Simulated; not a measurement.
**Collinear magnetic orders of Ir/1 ML Cr on Ir(111), hcp site, 2 substrate layers**

Aim: find out whether Ir/1 ML Cr on Ir(111), hcp site, 2 substrate layers carries moments, and which collinear order costs least.

Calculated with an electronic-structure code; PBE; plane-wave spin-polarised DFT, collinear, PAW, self-consistent single point; PAW set soft_1.

## 1. The starting structure

The cell holds 4 atoms: 3 Ir and 1 Cr. Cell: a = 2.709 Å, b = 2.709 Å, c = 20.452 Å, α = 90.0°, β = 90.0°, γ = 120.0°. pseudomorphic film on the measured substrate lattice, hard-sphere layer spacings, unrelaxed, 14 A of vacuum. Vacuum lies along c.

## 2. Order 1, typed as ferro +

The density is converged from the given moments; the state reached depends on that start.

All moments start parallel, the simplest order.

File input.yaml:

```yaml
crystal:
  lattice:
    - [2.709068, 0.0, 0.0]
    - [-1.354534, 2.346121, 0.0]
    - [0.0, 0.0, 20.451953]
  atoms:
    - { symbol: Ir, position: [0.0, 0.0, 0.342266] }
    - { symbol: Ir, position: [0.666667, 0.333333, 0.450419] }
    - { symbol: Cr, position: [0.0, 0.0, 0.554077], spin: 2.5 }
    - { symbol: Ir, position: [0.666667, 0.333333, 0.657734] }
magnetization:
  spin_polarized: true
kpoints:
  mp_grid: { grid: [16, 16, 1] }
hamiltonian:
  xc: pbe
  pseudopotentials: { kind: paw, paw: { folder: soft_1 } }
scf:
  occupations: { method: fermi_dirac, width: 0.1 }
  lower_state_search: "off"
checkpoint:
  write: ground.run
  compress: false
  write_wavefunctions: false
  write_every: 100000
```

Launch:

```
$ dft run input.yaml --threads 4 --pin off --max-ram 8192MiB --backend cpu --events-out ev --progress --plain --runs-dir out
```

Numbers of over 12 decimals in the logs are rounded to 6 here.

What it wrote:

```text
Warning: the atoms were moved onto the symmetric positions of the space group found under crystal.symmetry.tolerance 1.0e-5 (fractional; no operation is sought that the atoms, as they stand in a round, miss by more than twice it, and no atom is moved by as much as it), and the run uses the moved positions. Before a round's move an operation carried an atom to 1.35e-6 Å from where it should land, the largest such dist [...]
Engine: dft, aarch64-unknown-linux-gnu
Pseudopotentials: kind: paw
Pseudopotential: Ir, paw, valence charge 17, recommended cutoff 420 eV (normal), soft_1/Ir.paw
Pseudopotential: Cr, paw, valence charge 14, recommended cutoff 420 eV (normal), soft_1/Cr.paw
Functional definition: PBE
  parameter kappa = 0.804
  parameter beta = 0.066725
  exchange = pbe_x(kappa = kappa, mu = beta*pi^2/3)
  correlation = pbe_c(beta = beta)
Crystal: 4 atoms, lattice volume = 129.989 Å³
Basis set: ecut = 420 eV, 2595 PW (Γ)
Bands: 41, of which v1, the nominal top of the filled ones, is band 33 counted from 1 (32 counted from 0)
Symmetry: 6 space group operations
Space group: P3m1 (ITA 156), of the structure as read, at distance tolerance 5.1e-5 Å
Magnetic group: BNS 156.49 (UNI 1279), of the structure as read, at distance tolerance 5.1e-5 Å
k-points: 30 of 256 (time reversal used)
Non-local potential: Ir, projectors of the file, l = 0: 3, l = 1: 2, l = 2: 2, l = 3: 1
Non-local potential: Cr, projectors of the file, l = 0: 3, l = 1: 2, l = 2: 3, l = 3: 1
PAW form: soft (Blöchl's): semilocal exchange-correlation on the pseudo side does not see the compensation charge
PAW one-centre angular grid: Ir, 590 points (default); XC on 64 Gauss nodes
PAW one-centre angular grid: Cr, 590 points (default); XC on 64 Gauss nodes
Initial density: superposition of atomic densities (neutral atoms: chi_scale 0, normalization atom)
Starting moments: Σ|m| = 2.5 μB on 1 of 4 sites
Initial wavefunctions: pseudopotential atomic-orbital guess
Functional: x = pbe(κ = 0.804, μ = 0.219515), c = pbe(β = 0.066725)
SCF iter   1: F=—  HF=-39190.539650 eV  |F-HF|=—  |Δ(HF+E_count)|=         —  Δρ=1.22e-1 (↑1.22e-1 ↓3.30e-2)  dr2=6.61e1  dr2_m=2.92e0  M=1.069 μB ∫|m|=1.350 μB  β_m=0.30  ethr=3.10e-3  ⟨swp⟩=8.4  Hψ=11399  notcnv=0  defer=1
preconditioner: auto → LDOS  [metal: Δε(μ)=0.007 eV  Ē_g=6.721 eV  σ=0.100 eV  W_gap=0.02  n_scr=14 (ndim 8)  ℏωp=18.7 eV  f_vac=0.503  D(μ)=4.22/eV (n_scr^D=14)]
spin=Collinear: LDOS preconditioning applied to the charge; magnetization (m = ρ↑ − ρ↓) channel mixes plain (no charge-response kernel on spin).
SCF iter   2: F=—  HF=-39187.405395 eV  |F-HF|=—  |Δ(HF+E_count)|=    3.13e0  Δρ=5.51e-2 (↑5.51e-2 ↓1.50e-2)  dr2=1.13e1  dr2_m=9.09e-1  M=1.117 μB ∫|m|=1.505 μB  β_m=0.30  ethr=3.10e-3  ⟨swp⟩=2.9  Hψ=5393  notcnv=0  defer=26
SCF iter   3: F=—  HF=-39187.004178 eV  |F-HF|=—  |Δ(HF+E_count)|=   4.01e-1  Δρ=2.35e-2 (↑1.09e-2 ↓2.35e-2)  dr2=1.13e0  dr2_m=2.81e-1  M=1.075 μB ∫|m|=1.631 μB  β_m=0.30  ethr=3.10e-3  ⟨swp⟩=2.5  Hψ=4030  notcnv=0  defer=25
SCF iter   4: F=—  HF=-39187.102504 eV  |F-HF|=—  |Δ(HF+E_count)|=   9.83e-2  Δρ=3.21e-2 (↑3.21e-2 ↓8.50e-3)  dr2=2.19e0  dr2_m=4.25e-1  M=0.860 μB ∫|m|=1.365 μB  β_m=0.30  ethr=1.74e-3  ⟨swp⟩=3.0  Hψ=4477  notcnv=0  defer=15
SCF iter   5: F=—  HF=-39187.055798 eV  |F-HF|=—  |Δ(HF+E_count)|=   4.67e-2  Δρ=1.54e-2 (↑1.09e-2 ↓1.54e-2)  dr2=1.24e-1  dr2_m=2.01e-1  M=0.805 μB ∫|m|=1.365 μB  β_m=0.30  ethr=1.74e-3  ⟨swp⟩=2.2  Hψ=3305  notcnv=0  defer=15
SCF iter   6: F=—  HF=-39187.082660 eV  |F-HF|=—  |Δ(HF+E_count)|=   2.69e-2  Δρ=1.28e-2 (↑1.04e-2 ↓1.28e-2)  dr2=4.29e-2  dr2_m=1.58e-1  M=0.721 μB ∫|m|=1.268 μB  β_m=0.30  ethr=1.90e-4  ⟨swp⟩=1.7  Hψ=3017  notcnv=0  defer=15
SCF iter   7: F=—  HF=-39187.104778 eV  |F-HF|=—  |Δ(HF+E_count)|=   2.21e-2  Δρ=1.11e-2 (↑9.13e-3 ↓1.11e-2)  dr2=1.94e-2  dr2_m=1.21e-1  M=0.658 μB ∫|m|=1.187 μB  β_m=0.30  ethr=6.60e-5  ⟨swp⟩=1.9  Hψ=3095  notcnv=0  defer=15
SCF iter   8: F=—  HF=-39187.119901 eV  |F-HF|=—  |Δ(HF+E_count)|=   1.51e-2  Δρ=9.48e-3 (↑8.97e-3 ↓9.48e-3)  dr2=2.84e-3  dr2_m=1.01e-1  M=0.588 μB ∫|m|=1.100 μB  β_m=0.30  ethr=2.98e-5  ⟨swp⟩=1.5  Hψ=2614  notcnv=0  defer=15
SCF iter   9: F=—  HF=-39187.132718 eV  |F-HF|=—  |Δ(HF+E_count)|=   1.28e-2  Δρ=8.36e-3 (↑8.35e-3 ↓8.36e-3)  dr2=4.10e-4  dr2_m=8.31e-2  M=0.532 μB ∫|m|=1.023 μB  β_m=0.30  ethr=4.37e-6  ⟨swp⟩=2.1  Hψ=3441  notcnv=0  defer=15
SCF iter  10: F=—  HF=-39187.143242 eV  |F-HF|=—  |Δ(HF+E_count)|=   1.05e-2  Δρ=7.59e-3 (↑7.59e-3 ↓7.52e-3)  dr2=1.48e-4  dr2_m=6.79e-2  M=0.482 μB ∫|m|=0.951 μB  β_m=0.30  ethr=6.31e-7  ⟨swp⟩=2.6  Hψ=4179  notcnv=0  defer=15
[...]
spin-set hold released at iteration 11 (site moments contracting): the magnetisation degrees of freedom join the quasi-Newton model from the next iteration; the mixer history was flushed
[...]
SCF iter  22: F=-39187.199774 eV  HF=-39187.199774 eV  |F-HF|=2.67e-8  |Δ(HF+E_count)|=   1.08e-7  Δρ=5.06e-6 (↑3.74e-6 ↓5.06e-6)  dr2=4.05e-8  dr2_m=1.77e-8  M=-0.000 μB ∫|m|=0.001 μB  β_m=0.96  ethr=1.22e-10  ⟨swp⟩=1.0  Hψ=7655  notcnv=0
iter 23 did not close the SCF: its close was put off for a magnetic moment that had not settled (scf_convergence_deferred on its scf_iter line)
SCF iter  23: F=-39187.199774 eV  HF=-39187.199774 eV  |F-HF|=1.27e-8  |Δ(HF+E_count)|=   3.02e-8  Δρ=2.82e-6 (↑2.82e-6 ↓2.05e-6)  dr2=1.81e-8  dr2_m=3.15e-9  M=-0.000 μB ∫|m|=0.000 μB  β_m=0.79  ethr=6.23e-11  ⟨swp⟩=1.0  Hψ=7754  notcnv=0
iter 24 did not close the SCF: its close was put off for a magnetic moment that had not settled (scf_convergence_deferred on its scf_iter line)
SCF iter  24: F=-39187.199774 eV  HF=-39187.199774 eV  |F-HF|=3.14e-9  |Δ(HF+E_count)|=   1.04e-9  Δρ=1.60e-6 (↑8.70e-7 ↓1.60e-6)  dr2=4.34e-9  dr2_m=1.28e-9  M=-0.000 μB ∫|m|=0.000 μB  β_m=0.76  ethr=2.78e-11  ⟨swp⟩=1.3  Hψ=8002  notcnv=0
iter 25 did not close the SCF: its close was put off for a magnetic moment that had not settled (scf_convergence_deferred on its scf_iter line)
SCF iter  25: F=-39187.199774 eV  HF=-39187.199774 eV  |F-HF|=2.47e-10  |Δ(HF+E_count)|=  5.68e-10  Δρ=8.10e-7 (↑5.55e-7 ↓8.10e-7)  dr2=5.65e-10  dr2_m=4.82e-10  M=-0.000 μB ∫|m|=0.000 μB  β_m=0.88  ethr=6.68e-12  ⟨swp⟩=1.1  Hψ=7282  notcnv=0
iter 26 did not close the SCF: its close was put off for a magnetic moment that had not settled (scf_convergence_deferred on its scf_iter line)
SCF iter  26: F=-39187.199774 eV  HF=-39187.199774 eV  |F-HF|=4.66e-10  |Δ(HF+E_count)|=   1.47e-9  Δρ=6.07e-7 (↑2.51e-7 ↓6.07e-7)  dr2=5.52e-10  dr2_m=1.53e-10  M=-0.000 μB ∫|m|=0.000 μB  β_m=0.87  ethr=1.00e-12  ⟨swp⟩=1.1  Hψ=7954  notcnv=0
SCF iter  27: F=-39187.199774 eV  HF=-39187.199774 eV  |F-HF|=1.38e-10  |Δ(HF+E_count)|=  3.93e-10  Δρ=1.41e-7 (↑1.41e-7 ↓1.34e-7)  dr2=1.43e-10  dr2_m=1.36e-11  M=-0.000 μB ∫|m|=0.000 μB  ethr=1.00e-12  ⟨swp⟩=1.0  Hψ=7403  notcnv=0
WARN: the starting moments were not kept: the SCF closed with an absolute magnetisation of 1.1e-5 μB, where they sum to 2.5 μB in size (1 site). That is at most 0.1 of that sum. Measured as dr2_m measures the in/out step, that magnetisation stands 5.6e-11 eV from none, at or under the dr2_threshold of 1.0e-7 eV: it is no larger than a step whose dr2_m would equal this threshold. The system may hold no moment; this SC [...]
SCF 1 converged in 27 iterations: F = -39187.199774 eV  dr2 = 1.43e-10
  greatest PAW one-centre occupation: 1.000 electrons in one spin orbital (limit 2), on the Cr atom at site 2 (counted from 0), in its partial waves of l = 0
SCF converged after 27 iterations
Magnetization: -0.0000 μB (32.5000 up, 32.5000 down)
Absolute magnetization: 0.0000 μB (∫|ρ↑−ρ↓|, with the PAW one-centre terms)
Spin contamination: 0.0000 ħ² per cell (⟨S²⟩ above its minimum at these occupations)
Per-site moments (μB) at R_I (Å): [(-2.236902316408681e-6, 1.117489), (4.810872011847067e-7, 1.086747), (-6.913079585243031e-6, 1.086740), (8.005468159664889e-7, 1.086740)]
Free energy (F): -39187.199774 eV
Harris-Foulkes:  -39187.199774 eV  (|F-HF|=1.38e-10)
Internal energy: -39187.049718 eV  (E = F + TS)
E sigma→0 (E₀):  -39187.124746 eV
Entropy (-TS):   -0.150056 eV (-37.514 meV/atom)
Fermi energy:    6.974478 eV
--- Per-component energies (eV) ---
  E_band       = -1497.487917
  E_kinetic    = 1914.872262
  E_local      = -73808.668052  (includes V_loc(G=0)·N_el)
  E_nonlocal   = 612.065080
  E_hartree    = 35903.810067
  E_xc         = -803.195032
  E_vxc        = -912.833414  (∫ρ·V_xc dr)
  E_paw        = -29013.414731  (= ΣΔE_a)
  E_vpaw       = -1110.546014  (= ΣTr[D̂ρ^β])
  E_aug_tail   = 0.001884  (compensation charges beyond the density's cutoff)
  E_ewald      = 26007.478804
  E_smearing   = -0.150056  (= −TS)
  E_closure    = -0.000000  (closes the sum)
  Σ components = -39187.199774   (vs F -39187.199774, Δ=0.00e0)
```

The job ended after 24 s (4 threads of Arm Neoverse V1, shared host; peak memory 0.58 GiB).

Reading the cycles: dr2 is the Hartree energy of the density residual (eV), the measure of convergence; HF is the Harris–Foulkes estimate of the energy, which meets the free energy F at convergence.

The site moment vanishes on all atoms.

The run ends non-magnetic by the rule used here (no moment over 0.15 μB; the largest is 0.000).

## 3. Run 2 (antiferro q=(0,1/2,0) +−)

Wavevectors q are in fractions of the reciprocal vectors of the first cell as typed.

Now an order with opposed moments, at the same cutoff and smearing.

This order needs a doubled cell of 8 atoms.

input.yaml, the sections that differ from step 2:

```yaml
crystal:
  lattice:
    - [2.709068, 0.0, 0.0]
    - [-2.709068, 4.692242, 0.0]
    - [0.0, 0.0, 20.451953]
  atoms:
    - { symbol: Ir, position: [0.0, 0.0, 0.342266] }
    - { symbol: Ir, position: [0.0, 0.5, 0.342266] }
    - { symbol: Ir, position: [0.666667, 0.1666665, 0.450419] }
    - { symbol: Ir, position: [0.666667, 0.6666665, 0.450419] }
    - { symbol: Cr, position: [0.0, 0.0, 0.554077], spin: 2.5 }
    - { symbol: Cr, position: [0.0, 0.5, 0.554077], spin: -2.5 }
    - { symbol: Ir, position: [0.666667, 0.1666665, 0.657734] }
    - { symbol: Ir, position: [0.666667, 0.6666665, 0.657734] }
kpoints:
  mp_grid: { grid: [16, 8, 1] }
# magnetization, hamiltonian, scf, checkpoint: as in step 2
```

What it wrote:

```text
[...]
Crystal: 8 atoms, lattice volume = 259.977 Å³
Basis set: ecut = 420 eV, 5119 PW (Γ)
Bands: 81, of which v1, the nominal top of the filled ones, is band 65 counted from 1 (64 counted from 0)
Symmetry: 2 space group operations
[...]
k-points: 41 of 128 (time reversal used)
[...]
Starting moments: Σ|m| = 5 μB on 2 of 8 sites
Starting magnetic order: antiferromagnet; a translation exchanges its spin sublattices: spin-degenerate at every k-point
[...]
SCF iter   1: F=—  HF=-78381.007638 eV  |F-HF|=—  |Δ(HF+E_count)|=         —  Δρ=8.53e-2 (↑8.53e-2 ↓8.53e-2)  dr2=1.02e2  dr2_m=5.87e0  M=0.000 μB ∫|m|=2.366 μB  β_m=0.30  ethr=3.10e-3  ⟨swp⟩=7.8  Hψ=14692  notcnv=0  defer=28
[...]
SCF iter  22: F=-78374.401029 eV  HF=-78374.401029 eV  |F-HF|=3.78e-10  |Δ(HF+E_count)|=   1.36e-8  Δρ=6.12e-7 (↑6.10e-7 ↓6.12e-7)  dr2=3.80e-10  dr2_m=8.20e-10  M=0.000 μB ∫|m|=1.417 μB  ethr=8.15e-12  ⟨swp⟩=1.0  Hψ=11309  notcnv=0
SCF 1 converged in 22 iterations: F = -78374.401029 eV  dr2 = 3.80e-10
[...]
SCF converged after 22 iterations
Magnetization: 0.0000 μB (65.0000 up, 65.0000 down)
Absolute magnetization: 1.4229 μB (∫|ρ↑−ρ↓|, with the PAW one-centre terms)
[...]
Per-site moments (μB) at R_I (Å): [(0.013771, 1.117489), (-0.013771, 1.117489), (-0.024713, 1.086746), (0.024713, 1.086746), (0.575129, 1.086740), (-0.575129, 1.086740), (-0.016052, 1.086740), (0.016052, 1.086740)]
Free energy (F): -78374.401029 eV
[...]
Internal energy: -78374.101314 eV  (E = F + TS)
E sigma→0 (E₀):  -78374.251171 eV
Entropy (-TS):   -0.299714 eV (-37.464 meV/atom)
Fermi energy:    6.975030 eV
[...]
```

Elapsed: 45 s, on 4 threads; peak memory 1.4 GiB.

Site moment by atom:

```
atom  site moment (μB)
 Ir1             0.014
 Ir2            -0.014
 Ir3            -0.025
 Ir4             0.025
 Cr5             0.575
 Cr6            -0.575
 Ir7            -0.016
 Ir8             0.016
```

The run ends antiferromagnetic, with moments up to 0.575 μB, 0.185 meV an atom below the first run in free energy.

## 4. Energies of the orders

Lowest of the starts tried; no proof of the ground state; «order kept» is no where a typed moment turned over or fell under 0.15 μB. Ranking, by row:

```
             typed order        final state  order kept  energy over the lowest (meV an atom)  energy (meV a magnetic atom)  largest moment (μB)  net moment (μB a cell)  atoms
antiferro q=(0,1/2,0) +-  antiferromagnetic         yes                                     0                             0                0.575                       0      8
                 ferro +       non-magnetic          no                                 0.185                          0.74                    0                       0      4
```

## 5. What came out

```yaml
lowest_state_found: antiferromagnetic (typed antiferro q=(0,1/2,0) +−)
largest_site_moment_in_that_state: 0.575 μB
net_moment_a_cell_in_that_state: 0 μB
next_state: non-magnetic, 0.740 meV a magnetic atom higher
```

In words: Of the runs that finished, the antiferromagnetic state from the start «antiferro q=(0,1/2,0) +−» lies lowest, with moments up to 0.575 μB, 0.74 meV a magnetic atom below the next, a non-magnetic state. That difference is the free energy gained by forming the moments at this smearing; at zero width it is larger. 1 of 2 starts lost or turned typed moments, so their energies belong to the state reached, not the one typed.

Caveats: Only free energies at a smearing of 0.1 eV are compared; with states at the Fermi level the differences shift at zero width. Only 2 distinct end states were reached, which is no proof of the ground state: further patterns and wavevectors are not in the ranking. The program's own search for lower states was off in the run that this rests on.

[Logs and program files are shortened in this print: banners, set-up blocks, solver, clock and traceback lines can be left out without a mark of their own.]

[Logs are printed without paths, hosts, clocks, repeated set-up lines and the standing remarks that a program may print on its own settings, such as how far it seeks lower states.]

[Hosts, paths, dates, database ids (printed as entryN), source tags and the programs' standing remarks are cut or masked in the printed files.]

[Where a cell is said to come from a database of computed structures, the database is the Materials Project.]
